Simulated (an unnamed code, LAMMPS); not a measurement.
# A ladder of settings on amorphous SiO1.7 (154 atoms), part 3 of 3

Aim: see how far forces, energy and pressure of amorphous SiO1.7 (154 atoms) move when the settings change, and what each change costs. A setting counts as converged where the r.m.s. difference of forces stays under 1 % of the r.m.s. force.

unnamed code; Kohn-Sham DFT, PBE, PAW (set soft_2), plane waves.

The cell: 57 Si and 97 O. The quench rate of 10 K/ps far exceeds what a furnace or splat quench reaches. The starting topology of bonds comes from the classical model. Only the Γ point is sampled, in a cell whose shortest periodic width is 13 Å.

So far. Step 8 (Cutoff 500 eV): Forces differ from the reference by 0.68 meV/Å r.m.s., 0.053 % of their size, well within a tolerance of 1 %; the energy by -3.0 meV/atom. Step 9 (Functional LDA): Forces differ from the reference by 159 meV/Å r.m.s., 12 % of their size; the pressure by -5.8 GPa.

### 11. What the reference run shows

The comparisons rest on this run, so its electronic structure is set out here.

Neighbours are counted within 2.12 Å (O-Si), 2.51 Å (Si-Si).

Length of the force by element and coordination:

| element | coordination | atoms | mean length of the force (eV/Å) | spread | least | most |
| --- | --- | --- | --- | --- | --- | --- |
| O | all | 97 | 1.31 | 0.852 | 0.153 | 3.72 |
| O | 2 | 84 | 1.18 | 0.670 | 0.153 | 2.87 |
| O | 3 | 13 | 2.15 | 1.31 | 0.432 | 3.72 |
| Si | all | 57 | 2.70 | 1.38 | 0.636 | 6.48 |
| Si | 3 | 9 | 4.42 | 1.61 | 1.38 | 6.48 |
| Si | 4 | 48 | 2.38 | 1.05 | 0.636 | 4.71 |

Löwdin charges by element and coordination (they lack the spilled electrons, 0.076 e an atom on average):

| element | coordination | atoms | mean charge (e) | spread | least | most |
| --- | --- | --- | --- | --- | --- | --- |
| O | all | 97 | -0.760 | 0.0187 | -0.797 | -0.708 |
| O | 2 | 84 | -0.765 | 0.0144 | -0.797 | -0.722 |
| O | 3 | 13 | -0.729 | 0.0108 | -0.746 | -0.708 |
| Si | all | 57 | 1.50 | 0.285 | 0.500 | 1.77 |
| Si | 3 | 9 | 1.10 | 0.237 | 0.500 | 1.40 |
| Si | 4 | 48 | 1.57 | 0.226 | 0.882 | 1.77 |

States in the cell by windows of 1 eV, zero at the Fermi level; the larger projections on atomic orbitals stand beside the total:

| from (eV) | to (eV) | total | O p | Si p | Si s | O s |
| --- | --- | --- | --- | --- | --- | --- |
| -18 | -16 | 0.0 | 0.0 | 0.0 | 0.0 | 0.0 |
| -16 | -15 | 0.1 | 0.0 | 0.0 | 0.0 | 0.0 |
| -15 | -14 | 15.4 | 10.1 | 0.7 | 4.1 | 0.4 |
| -14 | -13 | 31.0 | 20.6 | 2.1 | 7.1 | 1.0 |
| -13 | -12 | 31.3 | 21.6 | 3.0 | 5.4 | 1.0 |
| -12 | -11 | 44.3 | 32.4 | 6.4 | 4.0 | 1.0 |
| -11 | -10 | 61.5 | 47.4 | 11.2 | 1.5 | 0.6 |
| -10 | -9 | 50.8 | 40.8 | 8.3 | 0.4 | 0.6 |
| -9 | -8 | 39.4 | 32.1 | 5.1 | 0.4 | 1.1 |
| -8 | -7 | 90.0 | 78.2 | 7.5 | 0.5 | 2.2 |
| -7 | -6 | 120.2 | 110.1 | 5.9 | 0.5 | 1.6 |
| -6 | -5 | 80.8 | 76.1 | 2.5 | 0.4 | 0.7 |
| -5 | -4 | 22.9 | 19.3 | 1.7 | 1.3 | 0.3 |
| -4 | -3 | 4.3 | 2.7 | 0.7 | 0.6 | 0.1 |
| -3 | -2 | 1.9 | 0.6 | 0.9 | 0.3 | 0.1 |
| -2 | -1 | 5.8 | 0.8 | 1.3 | 2.5 | 0.9 |
| -1 | 0 | 16.1 | 2.1 | 5.1 | 5.6 | 2.3 |
| 0 | 1 | 30.3 | 4.0 | 14.8 | 6.1 | 3.2 |
| 1 | 2 | 34.2 | 4.1 | 15.1 | 7.5 | 4.2 |
| 2 | 3 | 51.0 | 6.0 | 24.5 | 7.4 | 5.2 |
| 3 | 4 | 67.4 | 7.8 | 32.8 | 6.6 | 5.2 |
| 4 | 5 | 73.6 | 8.9 | 33.0 | 7.0 | 3.8 |

Between -26 and -18 eV lie 190 more states.

The levels nearest the highest filled one (over half full), pooled over k-points and spins:

| level less the highest filled one (eV) | occupation |
| --- | --- |
| -0.649 | 2 |
| -0.514 | 2 |
| -0.359 | 2.00 |
| -0.264 | 1.99 |
| -0.163 | 1.94 |
| 0 | 1.15 |
| 0.0766 | 0.451 |
| 0.0948 | 0.337 |
| 0.166 | 0.093 |
| 0.242 | 0.021 |
| 0.272 | 0.012 |
| 0.371 | 0.002 |

Valence density in the ab plane at fractional z = 0.374, with atoms of Si and O within 0.2 Å of it. It is the smooth field of the valence electrons, not physical close to the nuclei.

Ten steps, logarithmic in the rise over the least value, from '0' (0.0 e/Å³) to '9' (6.6 e/Å³), each cell a mean:
```
12479974100012455421000111122333333221
01357753222223344310000000001233332100
01234444676543343210000000000112221100
12332246899744443210000000000011222110
12333345787533332210000000000011233211
11122222333211221110000000012223333321
11000000000011111111222211235775421232
31100000001234432112344322358997532344
32122322112478753212343321246886432344
33357875333578753101111111123332111233
33469996422444421000000000000000012333
33456765422332100000000000000000012344
32222322233321000011211100000000011233
11100001111110000123332222110011000111
00000000000000001234433322211122110000
00000000000000001233333221111122222221
10000000123332111122332210011123456542
10000001368864322221111101234433467652
00011112479985444432100013588754344431
11222211356754456764210013699853222211
33333211112222246764211123566532123444
54223211000000123432112332234332246897
54344431000000112211112333234444357998
33468763100001344321112233344443235665
```
Columns run along a (13.3 Å), rows up along b (13.3 Å). Atoms in or near the plane, at fractional coordinates: Si at (0.07, 0.08), Si at (0.12, 0.85), Si at (0.89, 0.72), Si at (0.26, 0.54), Si at (0.69, 0.08), Si at (0.84, 0.00), O at (0.12, 0.98), O at (0.94, 0.07), O at (0.28, 0.23), O at (0.78, 0.67), O at (0.14, 0.56), O at (0.25, 0.84).

Electrostatic potential energy in the ab plane at fractional z = 0.374, with atoms of Si and O within 0.2 Å of it. With pseudopotentials it is smooth inside the atoms' cores, unlike the true potential.

Ten even steps from '0' (-48 eV) to '9' (9 eV), each cell a mean:
```
99841159999999988999999999999841015899
99974479999988889999999999999987678999
98741147766864468999999999999999999999
98610015201564468999999999999999999999
99853357535888889999999999999999988899
99988889999999999999999999999998632478
99999999999999999999999999998666200058
99999999999999999999999999883014411368
89999999999863589999999998886347877788
66885458755653589999999999999999999887
01461015300168999999999999999999999863
01476567300168999999999999999999999862
66789998765789999999999999999999999987
99999999999999999998767899999999999999
99999999999999999985114799999999999999
99999999999999999985225799999999999999
99999999999999999988778999999987777899
99999999974468777899999999999864355699
99999999941036546899999999843575568999
98888999986677665469999999621388889999
85446899999999887579999986555899999988
61002689999999999999999840015899996224
63013799999999999999999850015876564113
88753479999999999999999986568840005678
```
Columns run along a (13.3 Å; values clipped at the 3rd and 97th percentile), rows up along b (13.3 Å). Atoms in or near the plane, at fractional coordinates: Si at (0.07, 0.08), Si at (0.12, 0.85), Si at (0.89, 0.72), Si at (0.26, 0.54), Si at (0.69, 0.08), Si at (0.84, 0.00), O at (0.12, 0.98), O at (0.94, 0.07), O at (0.28, 0.23), O at (0.78, 0.67), O at (0.14, 0.56), O at (0.25, 0.84).

Mean Löwdin charges: O -0.76, Si +1.50 e (they miss 1.4 % of the electrons, so they add up to more than the cell's charge).

### 12. Distances and neighbours

These statistics describe the geometry on which the runs were made.

Density 2.22 g/cm³, 15.32 Å³ an atom.

g(r), total and by pair (bins of 0.2 Å):

| r (Å) | total | O-O | O-Si | Si-Si |
| --- | --- | --- | --- | --- |
| 1.60 | 4.88 | 0.00 | 10.45 | 0.00 |
| 1.80 | 1.03 | 0.00 | 2.21 | 0.00 |
| 2.00 | 0.00 | 0.00 | 0.00 | 0.00 |
| 2.20 | 0.02 | 0.04 | 0.00 | 0.00 |
| 2.40 | 0.36 | 0.71 | 0.00 | 0.60 |
| 2.60 | 1.09 | 2.71 | 0.02 | 0.00 |
| 2.80 | 1.48 | 3.50 | 0.11 | 0.28 |
| 3.00 | 0.95 | 1.08 | 0.37 | 2.51 |
| 3.20 | 0.99 | 0.47 | 0.46 | 4.31 |
| 3.40 | 0.57 | 0.34 | 0.85 | 0.30 |
| 3.60 | 0.78 | 0.51 | 1.15 | 0.31 |
| 3.80 | 1.06 | 0.74 | 1.56 | 0.24 |
| 4.00 | 1.04 | 0.63 | 1.58 | 0.40 |
| 4.20 | 1.16 | 0.79 | 1.58 | 0.79 |
| 4.40 | 1.19 | 0.89 | 1.51 | 1.02 |
| 4.60 | 0.96 | 1.11 | 0.77 | 1.15 |
| 4.80 | 0.93 | 1.31 | 0.60 | 0.93 |
| 5.00 | 1.02 | 1.37 | 0.61 | 1.36 |
| 5.20 | 1.16 | 1.48 | 0.86 | 1.26 |
| 5.40 | 1.08 | 1.14 | 1.00 | 1.17 |
| 5.60 | 1.00 | 0.97 | 0.98 | 1.18 |
| 5.80 | 0.91 | 0.80 | 0.99 | 0.93 |
| 6.00 | 0.99 | 0.70 | 1.19 | 1.18 |
| 6.20 | 0.98 | 0.73 | 1.20 | 0.98 |
| 6.40 | 0.99 | 0.97 | 1.07 | 0.76 |
| 6.60 | 0.99 | 1.00 | 1.03 | 0.81 |

Bonds by pair of elements; cutoffs follow the first minimum of g(r), held within bounds set by covalent radii, and pairs that aren't listed don't count as bonded:

| pair A-B | cutoff (Å) | bonds | mean length (Å) | spread (Å) | shortest (Å) | B about A | A about B |
| --- | --- | --- | --- | --- | --- | --- | --- |
| O-Si | 2.12 | 207 | 1.67 | 0.036 | 1.60 | 2.13 | 3.63 |
| Si-Si | 2.51 | 6 | 2.42 | 0.076 | 2.30 | 0.211 | 0.211 |

How many atoms have how many bonded neighbours:

| element | mean | 2 | 3 | 4 |
| --- | --- | --- | --- | --- |
| O | 2.13 | 84 | 13 | 0 |
| Si | 3.84 | 0 | 9 | 48 |

Bond angles, per cent of each kind in bins of 5°:

| angle (°) | O-Si-O | Si-O-Si | O-Si-Si |
| --- | --- | --- | --- |
| 80–85 | 0.4 | 0.0 | 0.0 |
| 85–90 | 1.1 | 0.0 | 0.0 |
| 90–95 | 3.2 | 0.0 | 16.1 |
| 95–100 | 6.4 | 0.0 | 6.5 |
| 100–105 | 12.4 | 0.0 | 19.4 |
| 105–110 | 21.3 | 0.0 | 19.4 |
| 110–115 | 26.2 | 1.6 | 12.9 |
| 115–120 | 16.3 | 13.8 | 12.9 |
| 120–125 | 8.5 | 12.2 | 6.5 |
| 125–130 | 3.5 | 4.1 | 6.5 |
| 130–135 | 0.7 | 0.0 | 0.0 |
| 135–140 | 0.0 | 1.6 | 0.0 |
| 140–145 | 0.0 | 13.8 | 0.0 |
| 145–150 | 0.0 | 26.8 | 0.0 |
| 150–155 | 0.0 | 18.7 | 0.0 |
| 155–160 | 0.0 | 4.9 | 0.0 |
| 160–165 | 0.0 | 1.6 | 0.0 |
| 165–170 | 0.0 | 0.0 | 0.0 |
| 170–175 | 0.0 | 0.8 | 0.0 |

Bond angles (no mean is given where the spread exceeds 20°):

| angle | count | mean (°) | spread (°) |
| --- | --- | --- | --- |
| O-Si-O | 282 | 110 | 8.7 |
| Si-O-Si | 123 | 140 | 14.5 |
| O-Si-Si | 31 | 108 | 9.8 |
| Si-Si-Si | 2 | 97.3 | 1.5 |

Oxygen atoms by the number of network formers (Si, P, Ge, B, Al, As, Ga) bound to them:

| network formers bound to O | O atoms | per cent |
| --- | --- | --- |
| 0 | 0 | 0 |
| 1 | 0 | 0 |
| 2 | 84 | 86.6 |
| 3 | 13 | 13.4 |

Network units: each former by its oxygen neighbours and how many of them bridge to another former:

| former | O neighbours | bridging O | atoms |
| --- | --- | --- | --- |
| Si | 2 | 2 | 3 |
| Si | 3 | 3 | 15 |
| Si | 4 | 4 | 39 |

Bond length by coordination (bonds to H left out):

| element | coordination | atoms | mean bond length (Å) |
| --- | --- | --- | --- |
| O | 2 | 84 | 1.66 |
| O | 3 | 13 | 1.72 |
| Si | 3 | 9 | 1.70 |
| Si | 4 | 48 | 1.71 |

Rings of the network by King's shortest-path rule, up to 12 atoms, one path for each pair of neighbours; H, halogens, alkali and alkaline-earth atoms are left out, and the last column divides by all other atoms, bonded or not:

| ring size (atoms) | rings | per network atom |
| --- | --- | --- |
| 5 | 1 | 0.006 |
| 6 | 4 | 0.026 |
| 7 | 3 | 0.019 |
| 8 | 11 | 0.071 |
| 9 | 8 | 0.052 |
| 10 | 22 | 0.143 |
| 11 | 8 | 0.052 |
| 12 | 28 | 0.182 |

With the cutoffs above, 87 % of O atoms have 2 and 84 % of Si atoms have 4 bonded neighbours. The O-Si-O angle averages 110° with a spread of 9°. 87 % of the oxygens bridge two formers (Si) and 0 % are non-bridging; 13 % join three. The commonest Si unit has 4 oxygens, 4 of them shared with other formers (39 of 57 atoms). Bonds at O atoms with 2 neighbours average 1.66 Å, against 1.72 Å at those with 3. Rings of 12 atoms are the most common (33 % of those counted); sizes run from 5 to 12, where the search stops.

A closer look about Si40, which has 3 bonded neighbours where the commonest count for Si is 4: 10 atoms, nearest first, numbered in the order of the input, with positions taken from that point.

| atom | x | y | z | distance (Å) | bonds | Löwdin charge (e) | Fx | Fy | Fz (eV/Å) |
| --- | --- | --- | --- | --- | --- | --- | --- | --- | --- |
| Si40 | 0.00 | 0.00 | 0.00 | 0.00 | 3 | 1.13 | 0.90 | 5.82 | 1.32 |
| O100 | -0.98 | 0.50 | -1.22 | 1.64 | 2 | -0.72 | -1.41 | -1.47 | -0.97 |
| O125 | -0.49 | 0.12 | 1.61 | 1.69 | 2 | -0.74 | -0.29 | -0.72 | 0.35 |
| O113 | 1.01 | -1.29 | -0.48 | 1.71 | 3 | -0.72 | 0.50 | -3.58 | 0.07 |
| Si17 | 0.41 | -2.89 | -0.46 | 2.95 | 4 | 1.65 | -1.51 | -2.55 | -0.95 |
| Si47 | 2.59 | -1.05 | -1.08 | 3.00 | 4 | 1.62 | 1.29 | 1.27 | 1.31 |
| O109 | -1.11 | -2.83 | 0.09 | 3.04 | 2 | -0.76 | 1.67 | -0.62 | -2.10 |
| Si53 | -2.30 | 0.09 | -2.18 | 3.17 | 4 | 1.16 | -1.02 | 2.38 | 2.93 |
| Si20 | -0.16 | -0.11 | 3.21 | 3.22 | 4 | 1.74 | 0.83 | 1.25 | 0.04 |
| O127 | 3.49 | -0.36 | 0.11 | 3.51 | 2 | -0.76 | -0.49 | -1.15 | -1.59 |

The column of bonds counts only the pairs O-Si within 2.12 Å, Si-Si within 2.51 Å; other neighbours, such as metal atoms beside each other in a compound, aren't counted, and periodic images can show an atom twice.

### 13. Outcome

```yaml
free_energy_per_atom: -593.2634 eV/atom
pressure: 1.743 GPa
r_m_s_force_component: 1.283 eV/Å
wall_time_of_the_7_dft_runs: 12 min
```

In words: Tightening the reference moves its forces by 0.053 % with a cutoff of 500 eV, within the tolerance. No finished run tests a denser k-mesh on its own, so convergence there is open, and in a cell without a clear gap sampling can be the largest error. Of the other numerical variants, support functions medium (0.05 %) stays within 1 % of the reference; cutoff 250 eV (8.1 %) lies over 1 %. Among the changes of functional, dispersion, potentials or spin set against this reference, functional r2SCAN (500 eV) moves the forces most, by 168 meV/Å r.m.s. (13 %). At 154 atoms the run with support functions medium takes roughly 5.4 times the time of plane waves (whose run also made extra analyses, so the like-for-like ratio is larger), in 14 SCF cycles against 17. In energy the support functions at preset levels lie below plane waves at 420 eV. Their grid holds more waves than that cutoff, so part of the difference is likely the reference's own basis error.

Counting bands leaves a spacing of only 0.077 eV (at Γ alone), which the smearing bridges: 5 levels are partly filled by over 2 %, so a gap, if any, is small at this level. With the cutoffs above, 87 % of O atoms have 2 and 84 % of Si atoms have 4 bonded neighbours. 87 % of the oxygens bridge two formers (Si) and 0 % are non-bridging; 13 % join three.

Caveats: The force components of 1.3 eV/Å r.m.s. come partly from thermal motion and partly from the difference between the classical potential and DFT. The pressure of 1.7 GPa is that of one thermal frame, in which the classical model's bond lengths enter as well as the volume, without the kinetic term.

Wall times in the study that this comes from, which may hold more runs than are used here (Si57O97, 154 atoms), on shared hosts:

| program | run | level | k-mesh | cutoff | hardware | wall time |
| --- | --- | --- | --- | --- | --- | --- |
| unnamed code | SCF and DOS | PBE | 1×1×1 | 420 eV | 4 threads of Intel Xeon Platinum 8259CL at 2.50GHz (Skylake/Cascade Lake) | 56 s |
| unnamed code | SCF and DOS | r2SCAN | 1×1×1 | 500 eV | 4 threads of Intel Xeon Platinum 8259CL at 2.50GHz (Skylake/Cascade Lake) | 2.3 min |
| unnamed code | SCF and DOS | PBE, medium-accuracy support functions | 1×1×1 | 464 eV | 4 threads of Intel Xeon Platinum 8259CL at 2.50GHz (Skylake/Cascade Lake) | 5 min |
| unnamed code | SCF and DOS | RPBE | 1×1×1 | 420 eV | 4 threads of Intel Xeon Platinum 8259CL at 2.50GHz (Skylake/Cascade Lake) | 55 s |
| unnamed code | SCF and DOS (altered settings) | PBE | 1×1×1 | 250 eV | 4 threads of Intel Xeon Platinum 8259CL at 2.50GHz (Skylake/Cascade Lake) | 31 s |
| unnamed code | SCF and DOS | PBE | 1×1×1 | 500 eV | 4 threads of Intel Xeon Platinum 8259CL at 2.50GHz (Skylake/Cascade Lake) | 69 s |
| unnamed code | SCF and DOS | LDA | 1×1×1 | 420 eV | 4 threads of Intel Xeon Platinum 8259CL at 2.50GHz (Skylake/Cascade Lake) | 53 s |

[Logs are printed without paths, hosts, clocks, repeated set-up lines and the standing remarks that a program may print on its own settings, such as how far it seeks lower states.]

[Hosts, paths, dates, database ids (printed as entryN), source tags and the programs' standing remarks are cut or masked in the printed files.]
